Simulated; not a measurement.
**The 1T-CoBrI monolayer under a gate**

Wanted: Fermi level and gate voltage of the 1T-CoBrI monolayer as it is charged.

Method: plane-wave DFT, LDA, built-in PAW.

Report form: the programs' logs are mostly left out.

## (1) Set-up

The cell holds 3 atoms: 1 I, 1 Co and 1 Br. Cell: a = 3.680 Å, b = 3.680 Å, c = 36.363 Å, α = 90.0°, β = 90.0°, γ = 120.0°. Vacuum lies along c.

As a file:

```cif
data_structure
_symmetry_space_group_name_H-M 'P 1'
_symmetry_Int_Tables_number 1
_cell_length_a 3.6802
_cell_length_b 3.6802
_cell_length_c 36.3626
_cell_angle_alpha 90.000
_cell_angle_beta 90.000
_cell_angle_gamma 120.000
_cell_volume 426.51
loop_
_atom_site_label
_atom_site_type_symbol
_atom_site_fract_x
_atom_site_fract_y
_atom_site_fract_z
_atom_site_occupancy
I1 I 0.66667 0.33333 0.46339 1
Co2 Co 0.00000 0.00000 0.50493 1
Br3 Br 0.33333 0.66667 0.53661 1
```

## (2) Relaxing the slab

The starting cell is a guess, so the in-plane lattice and the atoms are relaxed first, with the slab cut off from its images along the normal.

File input.yaml:

```yaml
crystal:
  lattice:
    - [3.680201, 0.0, 0.0]
    - [-1.8401005, 3.187147557, 0.0]
    - [0.0, 0.0, 36.3626390714]
  atoms:
    - { symbol: I, position: [0.6666666667, 0.3333333333, 0.4633877087] }
    - { symbol: Co, position: [0.0, 0.0, 0.5049295303], spin: 3.0 }
    - { symbol: Br, position: [0.3333333333, 0.6666666667, 0.5366122913] }
  periodic: [true, true, false]
magnetization:
  spin_polarized: true
kpoints:
  mp_grid: { grid: [12, 12, 1] }
hamiltonian:
  xc: lda
scf:
  occupations: { method: fermi_dirac, width: 0.05 }
  convergence: { dr2_threshold: 1.0e-09 }
relax:
  f_tol: 0.004
  max_steps: 90
  cell: {}
output:
  write_potential: true
  write_density: true
  volumetric_format: npy
```

Run with:

```bash
> dft run input.yaml --threads 8 --pin off --max-ram 12288MiB --backend cpu --events-out ev --progress --plain --runs-dir out
```

Run time: 39 s. Hardware: 8 threads of Intel Xeon 6975P-C (Granite Rapids), shared host; peak memory 1.2 GiB; 4.4 min of CPU time.

Relaxation path:

```
step  energy less that of the first step (eV)  largest force component (eV/Å)  volume (Å³)
   1                                   0.0000                          0.7564       426.51
   2                                  -0.0510                          0.3207       415.98
   3                                  -0.0574                          0.1545       413.26
   4                                  -0.0588                          0.0826       414.89
   5                                  -0.0594                          0.0011       414.47
  6*                                  -0.0587                          0.0010       414.47
```

Relaxation steps marked * repeat the geometry before them on a plane-wave basis chosen anew for their cell, so energy and pressure can jump there.

Forces are held to the 6 operations that the run works with; a distortion that breaks them can't arise in this run.

```
cell as run  before  after  change
      a (Å)   3.680  3.628  -1.4 %
      b (Å)   3.680  3.628  -1.4 %
```

The atoms that moved most (Å, along periodic axes as changes of fractional coordinates times the final cell, across vacuum about the mean position):

```
atom     dx     dy      dz  length
 Co2  0.000  0.000  -0.079   0.079
 Br3  0.000  0.000   0.062   0.062
  I1  0.000  0.000   0.017   0.017
```

The relaxed structure:

```xyz
3
Lattice="3.6279 0.0000 0.0000 -1.8139 3.1419 0.0000 0.0000 0.0000 36.3626" Properties=species:S:1:pos:R:3
I     1.8139    1.0473   16.8674
Co    0.0000    0.0000   18.2814
Br    0.0000    2.0946   19.5745
```

Numbers from this step:

```
energy at zero smearing : -15112.6658 eV
total moment            : 0.9988 μB
site moments            : 0.03095, 0.8182, 0.05119 μB
```

Site moment by atom:

```
atom  site moment (μB)
  I1             0.031
 Co2             0.818
 Br3             0.051
```

The lattice constant a goes from 3.680 to 3.628 Å.

## (3) Gated layer, added electrons 0

The slab is cut off from its images along the normal. A charged sheet stands for each gate, the layer takes the opposite charge, and a barrier ahead of the sheet keeps electrons from leaking to it. The uncharged case sets the zero; a dense mesh is needed because few carriers fill a small part of the zone.

The cell differs from the one that the last finished run ended in (c 36.363 → 35.407 Å).

File input.yaml:

```yaml
crystal:
  lattice:
    - [3.6278994476, 0.0, 0.0]
    - [-1.8139497238, 3.141853084, 0.0]
    - [0.0, 0.0, 35.4071145254]
  atoms:
    - { symbol: I, position: [0.6666666667, 0.3333333333, 0.4617716021], spin: 0.03 }
    - { symbol: Co, position: [0.0, 0.0, 0.5017067689], spin: 0.82 }
    - { symbol: Br, position: [0.3333333333, 0.6666666667, 0.5382283979], spin: 0.05 }
  periodic: [true, true, false]
  symmetry: { detect: true }
magnetization:
  spin_polarized: true
kpoints:
  mp_grid: { grid: [48, 48, 1] }
  band_path:
    path: [[0, 0, 0], [0.5, 0, 0], [0.33333333, 0.33333333, 0], [0, 0, 0]]
    npoints: 16
hamiltonian:
  xc: lda
scf:
  occupations: { method: fermi_dirac, width: 0.02585 }
  convergence: { dr2_threshold: 1.0e-10 }
output:
  forces: true
  eigenvalues: true
  dos: { projected: true, e_range: [-3, 3], de: 0.01 }
  write_potential: true
  write_density: true
  volumetric_format: npy
  elf: true
external_charges:
  - { charge: 0, barrier: 10, axis: 3, height: 22.557, sigma: 0.25 }
```

Elapsed: 2.2 min, on 8 threads; peak memory 3.4 GiB; 15 min of CPU time.

This step gave:

```
energy at zero smearing                                                             : -15112.6637 eV
total moment                                                                        : 1.0000 μB
site moments                                                                        : 0.03134, 0.8182, 0.05073 μB
potential beyond the upper barrier and gate, less the barrier, from the Fermi level : 5.062 eV
```

Running mean over a fixed 2.5 Å (it still follows the layers) of the planar mean; beyond a gate it holds the 10 eV model barrier. Electron's electrostatic potential energy less the Fermi level against z:

z (Å), electron's electrostatic potential energy less the Fermi level (eV) and a bar from the least value:
```
        4        4.4 ################
        5        4.4 ################
        6        4.4 ################
        7        4.4 ################
        8        4.4 ################
        9        4.4 ################
       10        4.4 ################
       11        4.4 ################
       12        4.4 ################
       13        4.3 ################
       14        4.0 ################
       15        1.1 ############
       16       -2.7 #######
       17       -6.3 ###
       18       -8.3 
       19       -6.1 ###
       20       -1.0 #########
       21        4.4 ################
       22        7.8 #####################
       23       11.8 ##########################
       24       14.9 ##############################
       25       15.1 ##############################
       26       15.1 ##############################
       27       15.1 ##############################
       28       15.1 ##############################
       29       15.1 ##############################
       30       15.1 ##############################
       31       15.1 ##############################
       32       15.1 ##############################
```

The density of states has structure finer than the step of the table below, so its rows give means over 0.2 eV, whole bins alone (the curve runs from -3 to 1.99 eV). Peaks (eV: height): total -1.35: 10.3, -1.15: 11.8, -1.09: 10.4, -1.00: 10.3, -0.76: 11.7, -0.67: 13.1, -0.58: 11.1; up -2.41: 3.11, -1.51: 4.34, -1.35: 10.3, -1.15: 9.25, -1.11: 6.52, -1.00: 7.44, 0.05: 4.86; down -1.09: 4.84, -0.98: 6.76, -0.76: 11.7, -0.67: 13.1, -0.58: 11.1, -0.50: 7.26, 0.85: 5.25.

Density of states against energy, zero at the Fermi level; means over each step; values in states/eV a cell:

```
energy (eV)  total      up    down
       -2.8   1.71   0.797   0.917
       -2.6   1.93   0.908    1.02
       -2.4   2.39   0.964    1.43
       -2.2  0.367   0.150   0.218
       -2.0  0.260  0.0932   0.167
       -1.8   1.13    1.01   0.121
       -1.6   3.32    3.31  0.0149
       -1.4   2.81    2.81       0
       -1.2   7.06    5.25    1.81
       -1.0   6.11    2.68    3.43
       -0.8   3.57       0    3.57
       -0.6   6.57   0.402    6.17
       -0.4   2.60    2.04   0.562
       -0.2   1.40    1.40       0
        0.0   2.80    2.80       0
        0.2   2.90    2.36   0.543
        0.4   3.04   0.563    2.47
        0.6   1.64   0.278    1.37
        0.8   3.32       0    3.32
        1.0   1.99       0    1.99
        1.2  0.296       0   0.296
        1.4      0       0       0
```

Projected DOS per atom over height of the atomic layer and energy from the Fermi level. Layers: I Co Br from below.

Ten even steps from '_' (0.00 states/eV) to '@' (6.92 states/eV), each cell a mean:
```
______
______
______
______
__::__
__::__
__::__
..::__
..::__
__..__
__::__
__%%__
__--__
__@@__
__**__
__--__
__::__
______
______
..__..
..__..
..____
```
Columns: height of the atomic layer (Å) from 16.4 to 19.1; rows upwards: energy from the Fermi level (eV) from -2.98 to 1.97.

Projected DOS per atom, spin up over height of the atomic layer and energy from the Fermi level. Layers: I Co Br from below.

Ten even steps from '0' (0.00 states/eV) to '9' (3.86 states/eV), each cell a mean:
```
000
000
000
000
000
000
000
110
241
020
130
000
000
091
090
060
030
000
000
101
000
000
```
Columns: height of the atomic layer (Å) from 16.4 to 19.1; rows upwards: energy from the Fermi level (eV) from -2.98 to 1.97.

Projected DOS per atom, spin down over height of the atomic layer and energy from the Fermi level. Layers: I Co Br from below.

Ten even steps from '_' (0.00 states/eV) to '@' (5.33 states/eV), each cell a mean:
```
______
______
______
______
..::__
__--__
__::__
__::__
______
______
______
__@@__
__==__
__**__
______
______
______
______
______
..__..
______
______
```
Columns: height of the atomic layer (Å) from 16.4 to 19.1; rows upwards: energy from the Fermi level (eV) from -2.98 to 1.97.

Deep bands are left out, so band numbers here count from the lowest band kept and differ from the log's. Electronic bands along the path, in eV, zero at the Fermi level; # counts the bands kept:

```
  point  up #8  up #9  up #10  up #11  down #8  down #9  down #10  down #11
      Γ  -1.70  -1.28    0.66    0.66    -1.18    -0.78      1.26      1.26
halfway  -1.16  -1.02   -0.42    0.29    -0.67    -0.50      0.35      0.96
      M  -1.38  -1.28    0.16    0.31    -0.79    -0.73      0.92      1.00
halfway  -1.31  -1.19   -0.30    0.10    -0.75    -0.66      0.47      0.87
      K  -1.20  -1.11   -0.55   -0.07    -0.67    -0.57      0.28      0.73
halfway  -1.15  -1.04   -0.32   -0.14    -0.65    -0.54      0.42      0.62
      Γ  -1.70  -1.28    0.66    0.66    -1.18    -0.78      1.26      1.26
```

Spin density in the ca plane at fractional y = 0.000, with atoms of Co within 0.2 Å of it.

Ten even steps from '0' (0.0 e/Å³) to '9' (2.2 e/Å³), each cell a mean:
```
00000000000000000001540000000000000000000000
00000000000000000000000000000000000000000000
00000000000000000000000000000000000000000000
00000000000000000000000000000000000000000000
00000000000000000000000000000000000000000000
00000000000000000000000000000000000000000000
00000000000000000000000000000000000000000000
00000000000000000000110000000000000000000000
00000000000000000002960000000000000000000000
```
Columns run along c (16.0 Å, from fractional 0.29 to 0.75 of the cell), rows up along a (3.6 Å). Atoms in or near the plane, at fractional coordinates: Co at (0.50, 0.00).

ELF of down spins in the ca plane at fractional y = 0.000, with atoms of Co within 0.2 Å of it. It is the smooth field of the valence electrons, not physical close to the nuclei.

Ten even steps from '0' (0.00) to '9' (0.95), each cell a mean:
```
00000000000000011225883110000000000000000000
00000000000001233321321222100000000000000000
00000000000124566652113565431000000000000000
00000000000246776664125777653100000000000000
00000000001256776654125777753100000000000000
00000000000135666653124677642100000000000000
00000000000012345532211344310000000000000000
00000000000000112213551111000000000000000000
00000000000000001236995210000000000000000000
```
Columns run along c (16.0 Å, from fractional 0.29 to 0.75 of the cell), rows up along a (3.6 Å). Atoms in or near the plane, at fractional coordinates: Co at (0.50, 0.00).

Electrostatic potential energy in the ca plane at fractional y = 0.000, with atoms of Co within 0.2 Å of it. With pseudopotentials it is smooth inside the atoms' cores, unlike the true potential.

Ten even steps from '0' (-30 eV) to '9' (10 eV), each cell a mean:
```
77777777777777776620000467777777789999999999
77777777777777666652013667777777789999999999
77777777777777665555556666777777789999999999
77777777777776653456666556677777789999999999
77777777777776643356666555677777789999999999
77777777777776654456666656677777789999999999
77777777777777666654335666777777789999999999
77777777777777766640001567777777789999999999
77777777777777776620000467777777789999999999
```
Columns run along c (16.0 Å, from fractional 0.29 to 0.75 of the cell; values clipped at the 3rd and 97th percentile), rows up along a (3.6 Å). Atoms in or near the plane, at fractional coordinates: Co at (0.50, 0.00).

There is no gap.

## (4) Gated layer, added electrons -1×10¹³ per cm²

input.yaml, the sections that differ from step 3:

```yaml
total_charge: 0.011398
kpoints:
  mp_grid: { grid: [48, 48, 1] }
output:
  forces: true
  eigenvalues: true
  write_potential: true
  write_density: true
  volumetric_format: npy
external_charges:
  - { charge: 0, barrier: 10, axis: 3, height: 22.557, sigma: 0.25 }
  - { charge: -0.011398, axis: 3, height: 24.057, sigma: 0.5 }
# crystal, magnetization, hamiltonian, scf: as in step 3
```

Run time: 2 min. Hardware: 8 threads; peak memory 3.4 GiB; 13 min of CPU time.

This step gave:

| Property | Result |
| --- | --- |
| energy at zero smearing | -15112.6022 eV |
| total moment | 0.9886 μB |
| site moments | 0.03076, 0.8087, 0.05056 μB |
| potential beyond the upper barrier and gate, less the barrier, from the Fermi level | 5.792 eV |

Against the uncharged case this takes -0.73 V.

## (5) Gated layer, added electrons -2×10¹³ per cm²

input.yaml: that of step 4 with these lines changed.

```diff
@@ -13,3 +13,3 @@
   spin_polarized: true
-total_charge: 0.011398
+total_charge: 0.022797
 kpoints:
@@ -29,2 +29,2 @@
   - { charge: 0, barrier: 10, axis: 3, height: 22.557, sigma: 0.25 }
-  - { charge: -0.011398, axis: 3, height: 24.057, sigma: 0.5 }
+  - { charge: -0.022797, axis: 3, height: 24.057, sigma: 0.5 }
```

Run time: 2.2 min. Hardware: 8 threads; peak memory 3.4 GiB.

Against the uncharged case this takes -1.46 V.

## (6) Gated layer, added electrons -4×10¹³ per cm²

input.yaml: that of step 5 with these lines changed.

```diff
@@ -13,3 +13,3 @@
   spin_polarized: true
-total_charge: 0.022797
+total_charge: 0.045593
 kpoints:
@@ -29,2 +29,2 @@
   - { charge: 0, barrier: 10, axis: 3, height: 22.557, sigma: 0.25 }
-  - { charge: -0.022797, axis: 3, height: 24.057, sigma: 0.5 }
+  - { charge: -0.045593, axis: 3, height: 24.057, sigma: 0.5 }
```

Run time: 2.1 min. Hardware: 8 threads; peak memory 3.4 GiB.

Against the uncharged case this takes -2.94 V.

## (7) Gated layer, added electrons -7×10¹³ per cm²

input.yaml: that of step 6 with these lines changed.

```diff
@@ -13,3 +13,3 @@
   spin_polarized: true
-total_charge: 0.045593
+total_charge: 0.079788
 kpoints:
@@ -29,2 +29,2 @@
   - { charge: 0, barrier: 10, axis: 3, height: 22.557, sigma: 0.25 }
-  - { charge: -0.045593, axis: 3, height: 24.057, sigma: 0.5 }
+  - { charge: -0.079788, axis: 3, height: 24.057, sigma: 0.5 }
```

The job ended after 2.2 min (8 threads; peak memory 3.4 GiB).

Against the uncharged case this takes -5.18 V.

## (8) Gated layer, added electrons -11×10¹³ per cm²

input.yaml: that of step 7 with these lines changed.

```diff
@@ -13,3 +13,3 @@
   spin_polarized: true
-total_charge: 0.079788
+total_charge: 0.125382
 kpoints:
@@ -29,2 +29,2 @@
   - { charge: 0, barrier: 10, axis: 3, height: 22.557, sigma: 0.25 }
-  - { charge: -0.079788, axis: 3, height: 24.057, sigma: 0.5 }
+  - { charge: -0.125382, axis: 3, height: 24.057, sigma: 0.5 }
```

It took 2.1 min on 8 threads; peak memory 3.4 GiB.

Running mean over a fixed 2.5 Å (it still follows the layers) of the planar mean; beyond a gate it holds the 10 eV model barrier. The electron's electrostatic potential energy less the Fermi level by z:

```
z (Å)  electron's electrostatic potential energy less the Fermi level (eV)
    4                                                                 4.30
    5                                                                 4.30
    6                                                                 4.30
    7                                                                 4.30
    8                                                                 4.30
    9                                                                 4.30
   10                                                                 4.30
   11                                                                 4.30
   12                                                                 4.30
   13                                                                 4.27
   14                                                                 3.90
   15                                                                 1.06
   16                                                                -2.78
   17                                                                -6.36
   18                                                                -8.29
   19                                                                -5.81
   20                                                              -0.0682
   21                                                                 6.66
   22                                                                 11.9
   23                                                                 17.8
   24                                                                 22.3
   25                                                                 23.1
   26                                                                 23.2
   27                                                                 23.3
   28                                                                 23.3
   29                                                                 23.3
   30                                                                 23.3
   31                                                                 23.3
   32                                                                 23.3
```

Against the uncharged case this takes -8.19 V.

## (9) Gated layer, added electrons 2×10¹³ per cm²

input.yaml, the sections that differ from step 8:

```yaml
total_charge: -0.022797
kpoints:
  mp_grid: { grid: [48, 48, 1] }
  band_path:
    path: [[0, 0, 0], [0.5, 0, 0], [0.33333333, 0.33333333, 0], [0, 0, 0]]
    npoints: 16
output:
  forces: true
  eigenvalues: true
  dos: { projected: true, e_range: [-3, 3], de: 0.01 }
  write_potential: true
  write_density: true
  volumetric_format: npy
  elf: true
external_charges:
  - { charge: 0, barrier: 10, axis: 3, height: 22.557, sigma: 0.25 }
  - { charge: 0.022797, axis: 3, height: 24.057, sigma: 0.5 }
# crystal, magnetization, hamiltonian, scf: as in step 8
```

Run time: 2.2 min. Hardware: 8 threads; peak memory 3.4 GiB; 15 min of CPU time.

Against the uncharged case this takes +1.45 V.

## (10) Gated layer, added electrons 6×10¹³ per cm²

input.yaml: that of step 9 with these lines changed.

```diff
@@ -13,3 +13,3 @@
   spin_polarized: true
-total_charge: -0.022797
+total_charge: -0.06839
 kpoints:
@@ -34,2 +34,2 @@
   - { charge: 0, barrier: 10, axis: 3, height: 22.557, sigma: 0.25 }
-  - { charge: 0.022797, axis: 3, height: 24.057, sigma: 0.5 }
+  - { charge: 0.06839, axis: 3, height: 24.057, sigma: 0.5 }
```

Elapsed: 2 min, on 8 threads; peak memory 3.4 GiB; 14 min of CPU time.

Against the uncharged case this takes +4.30 V.

[end of part 1 of 2]

[Logs are printed without paths, hosts, clocks, repeated set-up lines and the standing remarks that a program may print on its own settings, such as how far it seeks lower states.]

[Hosts, paths, dates, database ids (printed as entryN), source tags and the programs' standing remarks are cut or masked in the printed files.]

[Maps of the electrostatic potential energy from the program leave out the sawtooth potential of an applied field or a dipole correction, so their vacuum need not be flat; planar profiles and work functions include it.]

[The density of states shown here was stored with 400 of the rows of the run's finer table, so its peaks can read low, often by over a quarter, or be missed, and its means over a window can be off by a tenth or more.]
